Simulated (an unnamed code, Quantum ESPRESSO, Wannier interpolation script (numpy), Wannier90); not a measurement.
# 1T ReF2 monolayer: intrinsic Hall effects, part 3 of 3

Aim: the intrinsic anomalous Hall and Nernst conductivities of 1T ReF2 monolayer, and how far they are converged.

Quantum ESPRESSO and Wannier90; PBE with U = 0.75 eV on Re, plane waves, spinors with spin–orbit coupling; Wannier interpolation.

So far. Step 4 (The state with spin–orbit coupling): The largest moment ends at 0.41 μB, far under the largest typed one.

## (11) Interpolation on dense meshes

Level of this step: Wannier interpolation of PBE+U plane-wave DFT on spinors with spin-orbit coupling, PseudoDojo norm-conserving fully relativistic potentials; rigid bands, intrinsic parts; majority spin along the axis (Wannier interpolation script (numpy)).

The Berry curvature peaks sharply where spin–orbit coupling splits states near the Fermi energy, so the sum is repeated on finer meshes, and a temperature smooths the occupation step.

A script takes Wannier90's subspace and gauge as they are, with no iterations of its own, and reads the exact spin matrices. Pairs of states closer than 0.02 eV are damped in the spin and orbital sums (the key broadening serves the optics alone). Meshes are rounded to multiples of the Wannier mesh, and the results are averaged over the point group, which imposes its zeros and equalities. The cell holds 15.4 Å along the normal, vacuum included. Logs give S/cm of that cell; tables and results give the sheet's conductance, and components with a current or field along the normal have no meaning. The axis is that of the majority spin, which the programs print as a positive magnetization.

Contents of berry.in:

```
seed = w
model = wannier90
reduce_mesh = true
fermi_energy = 0.77219
temperature = 100
threads = 4
electrons = 21
moments = -0.000 -0.000 0.406  -0.000 -0.000 0.085  -0.000 -0.000 0.085
meshes = 72 72 1  150 150 1  222 222 1
outer_window = -24.78 29.85
frozen_window = -24.78 2.37
broadening = 0.05
plane = -0.5 -0.5 -0.0  1 0 0  0 1 0
plane_points = 61
node_window = 0.2
node_mesh = 14
```

The run is started by

```sh
$ python berry.py berry.in
```

What it wrote:

```text
Wannier interpolation of Berry-phase quantities

 bands 94, functions 28, k-points 36 (6 6 1), neighbours 8
 states in the outer window: 70 to 93; frozen: 24 to 27
 subspace: Omega_I = 20.0157 A^2 [...]; least singular value of the projections 1.81e-01; [...]; share on the trial orbitals 0.9629
 total spread 25.6585 A^2
   n      centre (A)                     spread (A^2)
   1    0.0001   -0.0003    7.7000     3.1032
   2    0.0000   -0.0001    7.7000     2.9877
   3    0.0000    0.0000    7.7000     1.1540
   4    0.0000    0.0000    7.7000     1.2082
   5    0.0000    0.0000    7.7000     1.0374
   6    0.0000    0.0000    7.7000     1.0719
[...]
sums are averaged over 12 operations of the point group (6 with time reversal)
 Fermi level of the model for 21 electrons at 100 K: 0.8255 eV (+53 meV from the typed one)
 model ready after 2 s

 anomalous Hall conductivity at the Fermi level (S/cm)
   mesh            T = 0: yz          zx          xy    |  T: yz          zx          xy       seconds   points summed
   72   72    1          0.0         0.0      -149.4  |         0.0         0.0      -160.2       2.1      5184
  150  150    1          0.0         0.0      -174.3  |         0.0         0.0      -167.7       1.0      2340
  222  222    1          0.0         0.0      -166.3  |         0.0         0.0      -165.7       1.9      4788
 mesh 72 72 1: spin Hall z:xy x:yz y:zx     205.2      -1.1       1.8; orbital    1261.3    -307.2    -219.9; Nernst   0.000   0.000   0.947
 mesh 150 150 1: spin Hall z:xy x:yz y:zx     201.8      -1.1       1.8; orbital    1258.5    -307.3    -219.8; Nernst   0.000   0.000   0.942
 mesh 222 222 1: spin Hall z:xy x:yz y:zx     202.1      -1.1       1.8; orbital    1259.7    -307.4    -219.9; Nernst   0.000   0.000   0.938
 largest part removed by the averaging on the shifted mesh 72 72 1 (noise of model and mesh): ahc 0, shc 9, ohc 3

 at the Fermi level, T = 100 K: states below 21.000, density of states 2.621 /eV a cell
 anomalous Nernst conductivity yz zx xy (A/(m K)):     0.000     0.000     0.938
 plasma energies xx yy zz (eV):    3.377    3.377    0.000
 spin moment of the model (muB):    0.000    0.000    0.761
 orbital moment about the atoms (muB):   0.0000   0.0000  -0.2867
 spin Hall conductivity ((hbar/e) S/cm); rows current, columns field
   x       -30.5        0.0        0.0
             0.0       30.5       -1.1
             0.0       -1.8        0.0
   y         0.0       30.5        1.1
            30.5        0.0        0.0
             1.8        0.0        0.0
   z         0.0      202.1        0.0
          -202.1        0.0        0.0
             0.0        0.0        0.0
 orbital (atom-centred) Hall conductivity ((hbar/e) S/cm); rows current, columns field
   x        97.3        0.0        0.0
             0.0      -97.3     -307.4
             0.0      219.9        0.0
   y         0.0      -97.3      307.4
           -97.3        0.0        0.0
          -219.9        0.0        0.0
   z         0.0     1259.7        0.0
         -1259.7        0.0        0.0
             0.0        0.0        0.0
[...]
curvature map on 61 x 61 points: largest |Omega| x y z (A^2)        1.2        1.2       39.5

 touching points of neighbouring bands within 0.2 eV: 0 found (0 s; the search isn't exhaustive)
    k (fractional)              lower band  E-EF (eV)  Chern number

 done after 9 s
```

The job ended after 9.4 s (4 threads of Arm Neoverse V1, shared host; peak memory 0.25 GiB).

The model misses the run's bands near the Fermi energy by more than 50 meV r.m.s. or 400 meV, so its sums are not taken as properties.

Read from the output:

```yaml
least_singular_value_of_the_projections: 0.1805
miss_along_the_path_near_the_fermi_energy_r_m_s: 0.0591 eV
miss_along_the_path_near_the_fermi_energy_largest: 0.2865 eV
```

## (12) Spin Hall conductivity by postw90

postw90 gives one component by its own formula, as a check of size and sign.

Contents of w.win:

```
(the same file with)
berry = true
berry_task = shc
shc_method = qiao
berry_kmesh = 66 66 1
shc_alpha = 1
shc_beta = 2
shc_gamma = 3
kubo_adpt_smr = false
kubo_smr_fixed_en_width = 0.05
fermi_energy_min = -0.2278
fermi_energy_max = 1.7722
fermi_energy_step = 0.1
```

The run is started by

```sh
$ OMP_NUM_THREADS=1 mpirun -n 4 postw90.x w > shc.out
```

What it wrote:

```text
[excerpt: banners, tables of k-points and intermediate centres left out]
                                    SYSTEM
                                    ------
                              Lattice Vectors (Ang)
                    a_1     2.719999  -0.000000  -0.000000
                    a_2    -1.359999   2.355588   0.000000
                    a_3    -0.000000  -0.000000  15.400000
                   Unit Cell Volume:      98.67083  (Ang^3)
                        Reciprocal-Space Vectors (Ang^-1)
                    b_1     2.309996   1.333677   0.000000
                    b_2     0.000000   2.667353   0.000000
                    b_3     0.000000   0.000000   0.407999
 *----------------------------------------------------------------------------*
 |   Site       Fractional Coordinate          Cartesian Coordinate (Ang)     |
 +----------------------------------------------------------------------------+
 | re   1   0.00000   0.00000   0.50000   |   -0.00000   0.00000   7.70000    |
 | f    1   0.33333   0.66667   0.60717   |   -0.00000   1.57039   9.35045    |
 | f    2   0.66667   0.33333   0.39283   |    1.36000   0.78520   6.04955    |
 *----------------------------------------------------------------------------*
 *-------------------------------- POSTW90 -----------------------------------*
 |  Number of Wannier Functions               :                28             |
 |  Number of electrons per state             :                 1             |
 |  Scissor shift applied to conduction bands :             0.000             |
 |  Number of valence bands                   :       not defined             |
 |  Fermi energy     :      21 steps from   -0.228 to    1.772 eV             |
 |  Output verbosity (1=low, 5=high)          :                 1             |
[... cut ...]
 | Completeness relation is fully satisfied [Eq. (B1), PRB 56, 12847 (1997)]  |
 +----------------------------------------------------------------------------+
 |                  b_k Vectors (Ang^-1) and Weights (Ang^2)                  |
 |                  ----------------------------------------                  |
 |            No.         b_k(x)      b_k(y)      b_k(z)        w_b           |
 |            ---        --------------------------------     --------        |
 +----------------------------------------------------------------------------+
 |                           b_k Directions (Ang^-1)                          |
 |                           -----------------------                          |
 |            No.           x           y           z                         |
 |            ---        --------------------------------                     |
 +----------------------------------------------------------------------------+
 Reading restart information from file w.chk :
 written on   at 21:14:52 ... done
 Reading overlaps from w.mmn in get_AA_R
 Computed and read Wannier centres different. This can happen for guiding_centres=T
 Reading spin matrices from w.spn in get_SS_R : Created
 Reading spin matrices from w.spn in get_SHC_R : Created
 Reading overlaps from w.mmn in get_SHC_R
 Properties calculated in module  b e r r y
   * Spin Hall Conductivity
     Qiao's SHC (Phys.Rev.B 98.214402)
     Fermi energy scan
 Calculation started
   k-points       wall      diff
 Interpolation grid: 66 66 1
 Using fixed smearing
       fixed smearing width    0.050 eV
 Output data files related to Spin Hall conductivity:
   * w-shc-fermiscan.dat
 All done: postw90 exiting
```

T = 0 K, mesh [66, 66, 1]. Table of spin Hall conductivity, z:xy by shift of the Fermi energy, zero at the Fermi energy typed for the model:

```tsv
shift of the Fermi energy (eV)	spin Hall conductivity, z:xy ((hbar/e) e²/h)
-1.000	-1.27
-0.900	-0.709
-0.800	-1.35
-0.700	-1.16
-0.600	-0.777
-0.500	-0.611
-0.400	-0.347
-0.300	-0.033
-0.200	0.253
-0.100	0.63
0.000	0.693
0.100	0.569
0.200	0.475
0.300	-0.062
0.400	-1.08
0.500	-1.41
0.600	-2.00
0.700	-1.52
0.800	-0.583
0.900	0.264
1.000	1.02
```

The scan is centred on the Fermi energy typed for the model. At zero temperature and on this coarse mesh it is a rough check.

## (13) What came out

```json
{
  "Hall conductivities": "none obtained"
}
```

**Reading.** No Hall value is taken from this chain: the model missed its limits, as told above.

[Logs and program files are shortened in this print: banners, set-up blocks, solver, clock and traceback lines can be left out without a mark of their own.]

[Logs are printed without paths, hosts, clocks, repeated set-up lines and the standing remarks that a program may print on its own settings, such as how far it seeks lower states.]

[Hosts, paths, dates, database ids (printed as entryN), source tags and the programs' standing remarks are cut or masked in the printed files.]

[Where a cell is said to come from a database of computed structures, the database is the Materials Project.]

[Lattice constants of own cells that a recipe calls measured were typed without a cited source.]

[This study's Quantum ESPRESSO runs used version 7.5.]
